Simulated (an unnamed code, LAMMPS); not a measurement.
# A ladder of settings on liquid Al2O3 at 2400 K (105 atoms), part 4 of 4

One fixed geometry of liquid Al2O3 at 2400 K (105 atoms) is solved on a ladder of settings. A setting counts as converged where the r.m.s. difference of forces stays under 1 % of the r.m.s. force.

unnamed code; Kohn-Sham DFT, PBE, PAW (set soft_2), plane waves.

The cell: 42 Al and 63 O. The starting topology of bonds comes from the classical model. Only the Γ point is sampled, in a cell whose shortest periodic width is 11 Å.

So far, density (g/cm³): step 12 (the reference in detail) 2.92.

## 13. Structure statistics

Bonds and neighbours are counted at the geometry of the runs.

Density 2.92 g/cm³, 11.59 Å³ an atom.

Pair distribution functions g(r), in bins of 0.2 Å:

```
r (Å)  total   O-O  O-Al  Al-Al
 1.40   0.08  0.00  0.17   0.00
 1.60   1.04  0.00  2.16   0.00
 1.80   2.17  0.00  4.50   0.00
 2.00   0.91  0.00  1.90   0.00
 2.20   0.36  0.00  0.75   0.00
 2.40   0.52  0.95  0.36   0.00
 2.60   0.97  1.78  0.30   1.12
 2.80   1.20  2.12  0.42   1.45
 3.00   1.21  2.12  0.44   1.49
 3.20   1.25  1.65  0.71   1.93
 3.40   0.89  0.74  0.78   1.58
 3.60   0.97  0.62  1.04   1.57
 3.80   0.97  0.75  1.26   0.58
 4.00   1.01  0.62  1.43   0.65
 4.20   0.89  0.50  1.25   0.68
 4.40   1.12  0.75  1.45   0.96
 4.60   1.00  0.78  1.25   0.72
 4.80   0.93  1.03  0.91   0.81
 5.00   1.08  1.36  0.94   0.85
 5.20   1.00  1.37  0.61   1.31
```

Bonds by pair of elements; cutoffs follow the first minimum of g(r), held within bounds set by covalent radii, and pairs that aren't listed don't count as bonded:

```
pair A-B  cutoff (Å)  bonds  mean length (Å)  spread (Å)  shortest (Å)  B about A  A about B
    O-Al        2.49    184             1.88       0.217          1.48       2.92       4.38
```

How many atoms have how many bonded neighbours:

```csv
element,mean,2,3,4,5,6
Al,4.38,0,1,25,15,1
O,2.92,13,42,8,0,0
```

Oxygen atoms by the number of network formers (Si, P, Ge, B, Al, As, Ga) bound to them:

```
network formers bound to O  O atoms  per cent
                         0        0         0
                         1        0         0
                         2       13      20.6
                         3       42      66.7
                         4        8      12.7
```

Network units: each former by its oxygen neighbours and how many of them bridge to another former:

```csv
former,O neighbours,bridging O,atoms
Al,3,3,1
Al,4,4,25
Al,5,5,15
Al,6,6,1
```

Rings of the network by King's shortest-path rule, up to 12 atoms, one path for each pair of neighbours; H, halogens, alkali and alkaline-earth atoms are left out, and the last column divides by all other atoms, bonded or not:

```csv
ring size (atoms),rings,per network atom
4,27,0.257
6,48,0.457
8,86,0.819
10,41,0.39
12,1,0.01
```

First main peaks of g(r), for some of the pairs, lie near 2.9 Å (O-O), 1.8 Å (O-Al) and 3.2 Å (Al-Al). By these cutoffs 60 % of Al atoms have 4 and 67 % of O atoms have 3 bonded neighbours. 21 % of the oxygens bridge two formers (Al) and 0 % are non-bridging; 67 % join three; 13 % join four. The commonest Al unit has 4 oxygens, 4 of them shared with other formers (25 of 42 atoms). Rings of 8 atoms are the most common (42 % of those counted); sizes run from 4 to 12, where the search stops.

Local excerpt of 16 atoms (numbers count through the whole input) about Al5, which has 6 bonded neighbours where the commonest count for Al is 4; x, y, z are measured from there.

```
atom      x      y      z  distance (Å)  bonds  Löwdin charge (e)     Fx     Fy  Fz (eV/Å)
 Al5   0.00   0.00   0.00          0.00      6               1.29   1.33  -3.55      -0.26
 O80   1.16   1.20   0.62          1.78      3              -0.88  -0.35   0.87      -6.83
 O76   0.45  -0.03  -1.87          1.92      3              -0.79  -1.74   0.72       1.53
 O56   0.89  -1.63   0.69          1.98      3              -0.86  -7.77   3.84       0.87
 O99  -1.62  -1.29  -0.24          2.09      3              -0.83   2.98  -0.88      -1.09
 O78  -1.85   1.06  -0.31          2.15      4              -0.81   2.43   5.40      -1.82
 O79  -0.33  -0.05   2.16          2.18      3              -0.83  -1.63   1.25      -2.09
Al25  -2.51  -0.18   0.48          2.57      4               1.38  -4.08  -1.38       3.76
Al31   1.07   1.03   2.18          2.64      4               1.39   0.06  -1.22       6.35
Al22  -0.94   0.97  -2.41          2.76      5               1.31   0.76  -0.79      -0.70
Al16   2.06   2.37  -0.39          3.16      4               1.35   2.02  -1.29       1.79
Al42  -0.03  -1.62   2.76          3.20      5               1.33  -3.23  -2.35      -4.04
 O97   2.96  -1.15  -0.42          3.20      2              -0.87  -3.80  -5.23       1.71
 O55   2.50   1.29  -1.58          3.22      3              -0.82   2.92  -1.36      -2.20
 Al3  -1.21  -2.98  -0.41          3.24      4               1.37   8.62   4.32       1.81
Al23   2.16  -2.45   0.49          3.31      5               1.35   7.75  -2.56      -2.16
```

The column of bonds counts only the pairs O-Al within 2.49 Å; other neighbours, such as metal atoms beside each other in a compound, aren't counted, and periodic images can show an atom twice.

## 14. What came out

```
free energy per atom                             : -556.3359 eV/atom
pressure                                         : 5.724 GPa
r.m.s. force component                           : 2.735 eV/Å
gap (highest filled to lowest empty level) : 1.466 eV
wall time of the 8 DFT runs                      : 11 min
```

**Reading.** Tightening the reference moves its forces by 0.028 % with a cutoff of 600 eV, within the tolerance. No finished run tests a denser k-mesh on its own, so convergence there is open, and in a cell without a clear gap sampling can be the largest error. Of the other numerical variants, support functions low (0.038 %) and support functions medium (0.038 %) stay within 1 % of the reference. Among the changes of functional, dispersion, potentials or spin set against this reference, functional LDA moves the forces most, by 169 meV/Å r.m.s. (6.2 %). At 105 atoms the fastest of the runs at a preset level, support functions low, takes roughly 6.9 times the time of plane waves (whose run also made extra analyses, so the like-for-like ratio is larger), in 13 SCF cycles against 10. Differences between support functions and plane waves include what basis error the plane-wave run still has. The gap changes by +1.32 eV with HSE06.

The highest filled and lowest empty levels lie 1.47 eV apart (at Γ alone), but 2 levels are partly filled, by over 2 %, under the smearing. With the cutoffs above, 60 % of Al atoms have 4 and 67 % of O atoms have 3 bonded neighbours. 21 % of the oxygens bridge two formers (Al) and 0 % are non-bridging; 67 % join three; 13 % join four.

**Limits.** The force components of 2.7 eV/Å r.m.s. come partly from thermal motion and partly from the difference between the classical potential and DFT. The stress is far from hydrostatic: its diagonal is 5.1, 8.3, 3.7 GPa, compression counted positive. The pressure of 5.7 GPa is that of one thermal frame, in which the classical model's bond lengths enter as well as the volume, without the kinetic term.

Wall times in the study that this comes from, which may hold more runs than are used here (Al2O3, 105 atoms), on shared hosts:

| program | run | level | k-mesh | cutoff | hardware | wall time |
| --- | --- | --- | --- | --- | --- | --- |
| unnamed code | SCF and DOS | PBE | 1×1×1 | 420 eV | 4 threads of Arm Neoverse V2 | 19 s |
| unnamed code | SCF and DOS | PBE, low-accuracy support functions | 1×1×1 | 420 eV | 4 threads of Arm Neoverse V2 | 2.2 min |
| unnamed code | SCF and DOS | LDA | 1×1×1 | 420 eV | 4 threads of Arm Neoverse V2 | 17 s |
| unnamed code | SCF and DOS | BLYP | 1×1×1 | 420 eV | 4 threads of Arm Neoverse V2 | 18 s |
| unnamed code | SCF and DOS | PBE | 1×1×1 | 600 eV | 4 threads of Arm Neoverse V2 | 26 s |
| unnamed code | SCF and DOS | PBE, medium-accuracy support functions | 1×1×1 | 464 eV | 4 threads of Arm Neoverse V2 | 2.3 min |
| unnamed code | SCF and DOS | HSE06 | 1×1×1 | 420 eV | 4 threads of Arm Neoverse V2 | 4.5 min |

[Logs are printed without paths, hosts, clocks, repeated set-up lines and the standing remarks that a program may print on its own settings, such as how far it seeks lower states.]

[Hosts, paths, dates, database ids (printed as entryN), source tags and the programs' standing remarks are cut or masked in the printed files.]
